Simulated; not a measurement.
## Tetragonal SnO monolayer in a perpendicular field

Aim: how the tetragonal SnO monolayer screens a field along its normal, and what the field does to its bands. A positive field points along +c.

Program: an electronic-structure code. Level of theory: plane-wave DFT, RPBE-D3(BJ), built-in PAW, in the first sound run; inputs show where later runs differ. Results are calculated unless marked as measured.

**1. The starting structure**

The cell holds 4 atoms: 2 Sn and 2 O. Its edges and angles: a = 3.850 Å, b = 3.850 Å, c = 19.414 Å, α = 90.0°, β = 90.0°, γ = 90.0°. Vacuum lies along c.

**2. Relaxation**

The starting cell is a guess, so the in-plane lattice and the atoms are relaxed first, with the slab cut off from its images along the normal. The program lengthens the vector along the normal by itself, so c and the volume that it reports differ from the typed ones.

input.yaml reads:

```yaml
crystal:
  lattice:
    - [3.85, 0.0, 0.0]
    - [0.0, 3.85, 0.0]
    - [0.0, 0.0, 19.4142135624]
  atoms:
    - { symbol: Sn, position: [0.5, 0.0, 0.4635778818] }
    - { symbol: O, position: [0.0, 0.0, 0.5] }
    - { symbol: O, position: [0.5, 0.5, 0.5] }
    - { symbol: Sn, position: [0.0, 0.5, 0.5364221182] }
  periodic: [true, true, false]
kpoints:
  mp_grid: { grid: [8, 8, 1] }
hamiltonian:
  xc: rpbe
  dispersion: d3bj
scf:
  occupations: { method: fermi_dirac, width: 0.05 }
  convergence: { dr2_threshold: 1.0e-09 }
relax:
  f_tol: 0.004
  max_steps: 90
  cell: {}
output:
  write_potential: true
  write_density: true
  volumetric_format: npy
```

Started as:

```
> dft run input.yaml --threads 2 --pin off --max-ram 3072MiB --backend cpu --events-out ev --progress --plain --runs-dir out
```

Numbers of over 12 decimals in the logs are rounded to 6 here.

Log:

```text
Warning: crystal.periodic: the lattice vector that does not repeat stood 0.000° off the slab's normal, 19.414 Å along it as the deck builds it. The run solves the slab on a vector along the normal, 26.628 Å long, with every atom where it was (on the deck's vector they left 18.00 Å outside them, and the widest stretch free of ions among them is 0.71 Å). A fractional position that the run reports is one of the run's ce [...]
Warning: relax.cell: scf.convergence.dr2_threshold = 1e-9 eV is looser than the 3.07020944412e-10 eV advised for a relaxation that steers and ends on the stress (1e-10 eV for each atom of the cell: 4, times the square of relax.cell.stress_2d_tol = 0.05 N/m over 11.4 Å (the atoms' height at the walk's start and 5 Å past either face), 4.381e-2 GPa, over a crystal's default 0.05). What an SCF threshold leaves in a stress goes as its square root, and in the free energy as the threshold itself, and one threshold admits the most on a small cell: [figures from the program's tests cut] Set scf.convergence.dr2_threshold to 3.07020944412e-10 eV or tighter. [rest of the remark cut]
crystal.periodic: the lattice vector that does not repeat stood 0.000° off the slab's normal, 19.414 Å along it as the deck builds it. The run solves the slab on a vector along the normal, 26.628 Å long, with every atom where it was (on the deck's vector they left 18.00 Å outside them, and the widest stretch free of ions among them is 0.71 Å). A fractional position that the run reports is one of the run's cell, which [...]
Engine: dft, aarch64-unknown-linux-gnu
Pseudopotentials: kind: paw
Pseudopotential: Sn, paw, valence charge 14, recommended cutoff 420 eV (normal), Sn.paw
Pseudopotential: O, paw, valence charge 6, recommended cutoff 420 eV (normal), O.paw
Functional definition: RPBE
  parameter kappa = 0.804
  parameter beta = 0.066725
  exchange = rpbe_x(kappa = kappa, mu = beta*pi^2/3)
  correlation = pbe_c(beta = beta)
Crystal: 4 atoms, lattice volume = 394.700 Å³
Basis set: ecut = 420 eV, 7777 PW (Γ), exchange–correlation on 54×54×360 points (8 copies of the dense FFT grid, shifted against one another)
Bands: 24, of which v1, the nominal top of the filled ones, is band 20 counted from 1 (19 counted from 0)
Symmetry: 16 space group operations
Space group: P4/nmm (ITA 129), of the structure as read, at distance tolerance 7.3e-5 Å
k-points: 15 of 64
Non-local potential: Sn, projectors of the file, l = 0: 2, l = 1: 2, l = 2: 2, l = 3: 2
Non-local potential: O, projectors of the file, l = 0: 2, l = 1: 2, l = 2: 1
PAW form: soft (Blöchl's): semilocal exchange-correlation on the pseudo side does not see the compensation charge
PAW frozen core: Sn, regenerated for the run's functional, and the local potential with it (the file was generated under x = pbe(κ = 0.804, μ = 0.219515), c = pbe(β = 0.066725))
PAW frozen core: O, regenerated for the run's functional, and the local potential with it (the file was generated under x = pbe(κ = 0.804, μ = 0.219515), c = pbe(β = 0.066725))
PAW one-centre angular grid: Sn, 590 points (default); XC on 64 Gauss nodes
PAW one-centre angular grid: O, 110 points (default); XC on 64 Gauss nodes
Initial density: superposition of atomic densities (neutral atoms: chi_scale 0, normalization atom), corrected by the library's trained network
Initial wavefunctions: pseudopotential atomic-orbital guess
Functional: x = rpbe, c = pbe(β = 0.066725)
SCF iter   1: F=—  HF=-13203.704423 eV  |F-HF|=—  |Δ(HF+E_count)|=         —  Δρ=4.32e-3  dr2=7.47e-2  ethr=1.77e-3  ⟨swp⟩=11.7  Hψ=2730  notcnv=0
preconditioner: auto → Resta (q_TF=auto, 1.863 Å⁻¹)  ε∞=1.4  [insulator: Δε(μ)=1.080 eV  Ē_g=18.842 eV  σ=0.050 eV  W_gap=1.00  n_scr=42 (ndim 8)  ℏωp=11.8 eV  f_vac=0.781  D(μ)=0.00/eV (n_scr^D=0)  ε∞_Penn≈1.4  vacuum switching on, ρ_ref=2.6e-2 e/Å³]
SCF iter   2: F=—  HF=-13203.715442 eV  |F-HF|=—  |Δ(HF+E_count)|=   1.10e-2  Δρ=2.03e-3  dr2=1.26e-2  ethr=1.87e-4  ⟨swp⟩=4.3  Hψ=962  notcnv=0
SCF iter   3: F=—  HF=-13203.727027 eV  |F-HF|=—  |Δ(HF+E_count)|=   1.16e-2  Δρ=1.16e-3  dr2=4.39e-3  ethr=3.16e-5  ⟨swp⟩=3.9  Hψ=893  notcnv=0
SCF iter   4: F=—  HF=-13203.732210 eV  |F-HF|=—  |Δ(HF+E_count)|=   5.18e-3  Δρ=4.28e-4  dr2=7.39e-4  ethr=1.10e-5  ⟨swp⟩=4.7  Hψ=874  notcnv=0
SCF iter   5: F=—  HF=-13203.732559 eV  |F-HF|=—  |Δ(HF+E_count)|=   3.49e-4  Δρ=8.20e-5  dr2=1.96e-5  ethr=1.85e-6  ⟨swp⟩=3.5  Hψ=868  notcnv=0
SCF iter   6: F=—  HF=-13203.732635 eV  |F-HF|=—  |Δ(HF+E_count)|=   7.52e-5  Δρ=2.51e-5  dr2=1.59e-6  ethr=4.89e-8  ⟨swp⟩=3.1  Hψ=829  notcnv=0
SCF iter   7: F=—  HF=-13203.732514 eV  |F-HF|=—  |Δ(HF+E_count)|=   1.21e-4  Δρ=3.90e-6  dr2=5.14e-8  ethr=3.97e-9  ⟨swp⟩=3.7  Hψ=833  notcnv=0
SCF iter   8: F=—  HF=-13203.732514 eV  |F-HF|=—  |Δ(HF+E_count)|=   2.15e-7  Δρ=9.30e-7  dr2=2.79e-9  ethr=1.29e-10  ⟨swp⟩=3.7  Hψ=936  notcnv=0
SCF iter   9: F=-13203.732514 eV  HF=-13203.732514 eV  |F-HF|=4.37e-11  |Δ(HF+E_count)|=  5.60e-10  Δρ=2.44e-7  dr2=1.92e-10  ethr=2.50e-12  ⟨swp⟩=13.3  Hψ=3135  notcnv=0
SCF 1 converged in 9 iterations: F = -13203.732514 eV  dr2 = 1.92e-10
  greatest PAW one-centre occupation: 0.995 electrons in one spin orbital (limit 2), on the Sn atom at site 3 (counted from 0), in its partial waves of l = 2
relax step   1: F+E_penalty+E_count = -13203.73251415 eV  Δ(F+E_penalty+E_count) = +0.000e0 eV  max|allowed force component| = 7.046e0 eV/Å  Δτ_max = 0.0000 Å  P = +19.391 N/m  Ω = 394.700 Å³  fix = [c, alpha, beta]  reactions: c +0.000 N/m  (9 SCF iters, accepted)
Crystal: 4 atoms, lattice volume = 400.848 Å³
Basis set: ecut = 420 eV, 7889 PW (Γ), exchange–correlation on 54×54×360 points (8 copies of the dense FFT grid, shifted against one another)
Initial density: handed on by an earlier stage of this run
Initial wavefunctions: those handed on with the density
iter 1 solved again at ethr=2.90e-4 eV; its pass at ethr=3.10e-3 eV (dr2=1.16e-1 eV) is discarded
SCF iter   1: F=—  HF=-13206.052460 eV  |F-HF|=—  |Δ(HF+E_count)|=         —  Δρ=6.73e-3  dr2=1.16e-1  ethr=2.90e-4  ⟨swp⟩=2.5  Hψ=2973  notcnv=0
preconditioner: auto → Resta (q_TF=auto, 1.858 Å⁻¹)  ε∞=1.4  [insulator: Δε(μ)=1.687 eV  Ē_g=18.353 eV  σ=0.050 eV  W_gap=1.00  n_scr=42 (ndim 8)  ℏωp=11.7 eV  f_vac=0.776  D(μ)=0.00/eV (n_scr^D=0)  ε∞_Penn≈1.4  vacuum switching on, ρ_ref=2.4e-2 e/Å³]
SCF iter   2: F=—  HF=-13206.032946 eV  |F-HF|=—  |Δ(HF+E_count)|=   1.95e-2  Δρ=3.50e-3  dr2=2.51e-2  ethr=2.90e-4  ⟨swp⟩=2.5  Hψ=653  notcnv=0
[...]
SCF iter   9: F=-13206.888822 eV  HF=-13206.888822 eV  |F-HF|=3.60e-10  |Δ(HF+E_count)|=  4.82e-10  Δρ=2.23e-7  dr2=2.41e-10  ethr=2.50e-12  ⟨swp⟩=11.6  Hψ=2911  notcnv=0
SCF 3 converged in 9 iterations: F = -13206.888822 eV  dr2 = 2.41e-10
  greatest PAW one-centre occupation: 0.993 electrons in one spin orbital (limit 2), on the Sn atom at site 3 (counted from 0), in its partial waves of l = 2
relax step   3: F+E_penalty+E_count = -13206.88882152 eV  Δ(F+E_penalty+E_count) = -8.528e-1 eV  max|allowed force component| = 6.467e-1 eV/Å  Δτ_max = 0.1945 Å  P = -1.361 N/m  Ω = 394.563 Å³  energy of the carried Pulay correction = +6.264e-5 eV  fix = [c, alpha, beta]  reactions: c -0.000 N/m  (9 SCF iters, accepted)
[...]
relax step   4: F+E_penalty+E_count = -13206.97653696 eV  Δ(F+E_penalty+E_count) = -8.772e-2 eV  max|allowed force component| = 4.247e-1 eV/Å  Δτ_max = 0.0872 Å  P = -1.483 N/m  Ω = 377.698 Å³  energy of the carried Pulay correction = +7.967e-3 eV  fix = [c, alpha, beta]  reactions: c -0.000 N/m  (9 SCF iters, accepted)
[...]
relax step   5: F+E_penalty+E_count = -13206.99693792 eV  Δ(F+E_penalty+E_count) = -2.040e-2 eV  max|allowed force component| = 1.426e-1 eV/Å  Δτ_max = 0.0183 Å  P = -0.013 N/m  Ω = 371.076 Å³  energy of the carried Pulay correction = +1.117e-2 eV  fix = [c, alpha, beta]  reactions: c -0.000 N/m  (8 SCF iters, accepted)
[...]
relax step   6: F+E_penalty+E_count = -13206.99936714 eV  Δ(F+E_penalty+E_count) = -2.429e-3 eV  max|allowed force component| = 1.666e-3 eV/Å  Δτ_max = 0.0101 Å  P = -0.008 N/m  Ω = 369.196 Å³  energy of the carried Pulay correction = +1.209e-2 eV  fix = [c, alpha, beta]  reactions: c -0.000 N/m  (7 SCF iters, accepted)
[...]
relax step   7: F+E_penalty+E_count = -13206.99050136 eV  Δ(F+E_penalty+E_count) = +8.866e-3 eV  max|allowed force component| = 4.151e-3 eV/Å  Δτ_max = 0.0000 Å  P = -0.110 N/m  Ω = 369.196 Å³  fix = [c, alpha, beta]  reactions: c -0.000 N/m  stress off target by 1.10e-1 N/m on what of the cell is left free  SCF on the basis re-selected at this cell (its energy is not comparable with the rows above)  (6 SCF iters)
[...]
relax step   8: F+E_penalty+E_count = -13206.99112348 eV  Δ(F+E_penalty+E_count) = -6.221e-4 eV  max|allowed force component| = 9.304e-4 eV/Å  Δτ_max = 0.0018 Å  P = -0.014 N/m  Ω = 368.279 Å³  energy of the carried Pulay correction = +4.830e-4 eV  fix = [c, alpha, beta]  reactions: c -0.000 N/m  (6 SCF iters, accepted)
iter 1 solved again at ethr=9.40e-7 eV; its pass at ethr=3.10e-3 eV (dr2=3.76e-4 eV) is discarded
SCF iter   1: F=—  HF=-13206.990952 eV  |F-HF|=—  |Δ(HF+E_count)|=         —  Δρ=5.26e-6  dr2=3.75e-8  ethr=9.40e-7  ⟨swp⟩=5.0  Hψ=3706  notcnv=0
eigensolver tolerance schedule: the retry pair's looser diagonalisation over-reported the residual by 10020.32 of it (diagonalisation noise at an unbounded share of the residual, at the tolerance the schedule requests for it); recorded, not acted on — ethr = c·dr2/N_el stays at c = 1.0e-1
preconditioner: auto → Resta (q_TF=auto, 1.885 Å⁻¹)  ε∞=1.5  [insulator: Δε(μ)=3.197 eV  Ē_g=17.933 eV  σ=0.050 eV  W_gap=1.00  n_scr=42 (ndim 8)  ℏωp=12.2 eV  f_vac=0.755  D(μ)=0.00/eV (n_scr^D=0)  ε∞_Penn≈1.5  vacuum switching on, ρ_ref=2.3e-2 e/Å³]
SCF iter   2: F=—  HF=-13206.990866 eV  |F-HF|=—  |Δ(HF+E_count)|=   8.65e-5  Δρ=4.71e-6  dr2=7.74e-8  ethr=9.38e-11  ⟨swp⟩=5.6  Hψ=1357  notcnv=0
SCF iter   3: F=—  HF=-13206.990866 eV  |F-HF|=—  |Δ(HF+E_count)|=   1.28e-8  Δρ=1.74e-6  dr2=4.35e-9  ethr=9.38e-11  ⟨swp⟩=2.3  Hψ=499  notcnv=0
SCF iter   4: F=—  HF=-13206.990866 eV  |F-HF|=—  |Δ(HF+E_count)|=   4.62e-9  Δρ=5.07e-7  dr2=1.06e-9  ethr=1.09e-11  ⟨swp⟩=3.0  Hψ=774  notcnv=0
SCF iter   5: F=-13206.990866 eV  HF=-13206.990866 eV  |F-HF|=5.02e-10  |Δ(HF+E_count)|=  2.76e-10  Δρ=3.73e-7  dr2=5.86e-10  ethr=2.50e-12  ⟨swp⟩=14.7  Hψ=3116  notcnv=0
SCF 9 converged in 5 iterations: F = -13206.990866 eV  dr2 = 5.86e-10
relax step   9: F+E_penalty+E_count = -13206.99086559 eV  Δ(F+E_penalty+E_count) = +2.579e-4 eV  max|allowed force component| = 9.061e-4 eV/Å  Δτ_max = 0.0000 Å  P = -0.017 N/m  Ω = 368.279 Å³  fix = [c, alpha, beta]  reactions: c -0.000 N/m  stress off target by 1.71e-2 N/m on what of the cell is left free  SCF on the basis re-selected at this cell (its energy is not comparable with the rows above)  (5 SCF iters)
basis re-selected at this cell: Δ(F+E_penalty+E_count) = +2.579e-4 eV, ΔP = -0.003 N/m vs the last step (what re-selecting the basis moved, of the pressure what is left beyond the Pulay correction that the steps carried, after the strain that the cell walked since its last selection, with what the two solves' SCF thresholds leave and, on support functions, any second-order correction that the steps lacked; it is no m [...]
WARN: The output density's exchange-correlation potential varies sharply where the density is thin. Do not read a vacuum level from v_tot or v_xc, or from such a field of the output density. On a cell that repeats whose density bears no net charge and no dipole along the vacuum's axis use v_es (v_loc + v_h of the components); under efield.dipole_correction with no amplitude use v_es + v_field, which holds any externa [...]
SCF converged after 5 iterations
Free energy (F): -13206.990866 eV
Harris-Foulkes:  -13206.990866 eV  (|F-HF|=5.02e-10)
Internal energy: -13206.990866 eV  (E = F + TS)
E sigma→0 (E₀):  -13206.990866 eV
Fermi energy:    -3.841739 eV
--- Per-component energies (eV) ---
  E_band       = -749.181011
  E_kinetic    = 726.921437
  E_local      = -59095.990606  (includes V_loc(G=0)·N_el)
  E_nonlocal   = 29.197744
  E_hartree    = 29375.843943
  E_xc         = -915.498732
  E_vxc        = -380.055553  (∫ρ·V_xc dr)
  E_paw        = -8608.078299  (= ΣΔE_a)
  E_vpaw       = -780.947360  (= ΣTr[D̂ρ^β])
  E_aug_tail   = 0.004832  (compensation charges beyond the density's cutoff)
  E_ewald      = 25283.756313
  E_disp       = -3.158251  (pairwise vdW)
  E_core_change = 0.010752  (= ΣΔE_core)
  E_smearing   = -0.000000  (= −TS)
  E_closure    = -0.000000  (closes the sum)
  Σ components = -13206.990866   (vs F -13206.990866, Δ=0.00e0)
--- Forces (eV/Å), atoms counted from 1 ---
  atom   1  Sn    -0.00000000     0.00000000     0.00090614
  atom   2  O      0.00000000     0.00000000     0.00000000
  atom   3  O      0.00000000     0.00000000    -0.00000000
  atom   4  Sn    -0.00000000     0.00000000    -0.00090614
  max |Σ_I F_I| component: 1.67e-16 eV/Å
--- 2D stress c σ (N/m, compression-positive) ---
       -0.017135      -0.000000       0.000000
       -0.000000      -0.017135      -0.000000
        0.000000      -0.000000      -0.000000
  P = ½ c Tr σ = -0.0171 N/m
--- Band table (eV; the first three rows and the last of 15) ---
  k-point 0: bands = [... 16 lower, -7.7337, -7.2187, -7.2187, -5.5711, -2.0288, -1.8631 (-1.8631°), -0.2219, -0.0254]
  k-point 1: bands = [... 16 lower, -7.9218, -7.3673, -7.2025, -5.5380, -1.6734 (-1.6734°), -1.5590 (-1.5590°), -0.2455, -0.0247]
  k-point 2: bands = [... 16 lower, -8.2607, -7.7746, -7.0570, -5.4862, -1.2553 (-1.2553°), -1.0949 (-1.0949°), -0.8463, 0.1056]
  k-point 14: bands = [... 16 lower, -6.5471, -6.5471, -5.9920, -5.9920, -2.1862, -2.1862, -0.0539, -0.0539]
  ° read free of the cell's end (the report's vacuum.weakly_bound_levels)
--- Relaxed structure (7 steps of the walk, 7 accepted, 2 SCFs on fresh bases) ---
  F+E_penalty+E_count = -13206.99086559 eV   max|allowed force component| = 9.061e-4 eV/Å   (the final SCF, on the basis selected at the relaxed cell)
  cell:  # Å, volume = 368.2790 Å³
    - [3.718911, 0, 0]
    - [0, 3.718911, 0]
    - [0, 0, 26.628427]
  atoms:
    - { symbol: Sn, position: [0.500000, 0, 0.320325] }
    - { symbol: O, position: [0, 0, 0.364539] }
    - { symbol: O, position: [0.500000, 0.500000, 0.364539] }
    - { symbol: Sn, position: [0, 0.500000, 0.408754] }
```

Wall time 1.9 min (2 threads of Arm Neoverse N1, shared host); peak memory 0.6 GiB.

Relaxation path:

| step | energy less that of the first step (eV) | largest force component (eV/Å) | volume (Å³) |
| --- | --- | --- | --- |
| 1 | 0.0000 | 7.0458 | 394.70 |
| 2 | -2.3035 | 3.7773 | 400.85 |
| 3 | -3.1563 | 0.6467 | 394.56 |
| 4 | -3.2440 | 0.4247 | 377.70 |
| 5 | -3.2644 | 0.1426 | 371.08 |
| 6 | -3.2669 | 0.0017 | 369.20 |
| 7* | -3.2580 | 0.0042 | 369.20 |
| 8 | -3.2586 | 0.0009 | 368.28 |
| 9* | -3.2584 | 0.0009 | 368.28 |

Relaxation steps marked * repeat the geometry before them on a plane-wave basis chosen anew for their cell, so energy and pressure can jump there.

Forces are held to the 16 operations that the run works with; a distortion that breaks them can't arise in this run.

| cell as run | before | after | change |
| --- | --- | --- | --- |
| a (Å) | 3.850 | 3.719 | -3.4 % |
| b (Å) | 3.850 | 3.719 | -3.4 % |

The atoms that moved most (Å, along periodic axes as changes of fractional coordinates times the final cell, across vacuum about the mean position):

| atom | dx | dy | dz | length |
| --- | --- | --- | --- | --- |
| Sn4 | 0.000 | 0.000 | 0.470 | 0.470 |
| Sn1 | 0.000 | 0.000 | -0.470 | 0.470 |

The relaxed structure:

```cif
data_structure
_symmetry_space_group_name_H-M 'P 1'
_symmetry_Int_Tables_number 1
_cell_length_a 3.7189
_cell_length_b 3.7189
_cell_length_c 26.6284
_cell_angle_alpha 90.000
_cell_angle_beta 90.000
_cell_angle_gamma 90.000
_cell_volume 368.28
loop_
_atom_site_label
_atom_site_type_symbol
_atom_site_fract_x
_atom_site_fract_y
_atom_site_fract_z
_atom_site_occupancy
Sn1 Sn 0.50000 0.00000 0.32032 1
O2 O 0.00000 0.00000 0.36454 1
O3 O 0.50000 0.50000 0.36454 1
Sn4 Sn 0.00000 0.50000 0.40875 1
```

This step gave:

```
gap on the k-mesh : 3.197 eV
```

The lattice constant a goes from 3.850 to 3.719 Å.

[end of part 1 of 4]

[Logs are printed without paths, hosts, clocks, repeated set-up lines and the standing remarks that a program may print on its own settings, such as how far it seeks lower states.]

[Hosts, paths, dates, database ids (printed as entryN), source tags and the programs' standing remarks are cut or masked in the printed files.]

[Maps of the electrostatic potential energy from the program leave out the sawtooth potential of an applied field or a dipole correction, so their vacuum need not be flat; planar profiles and work functions include it.]
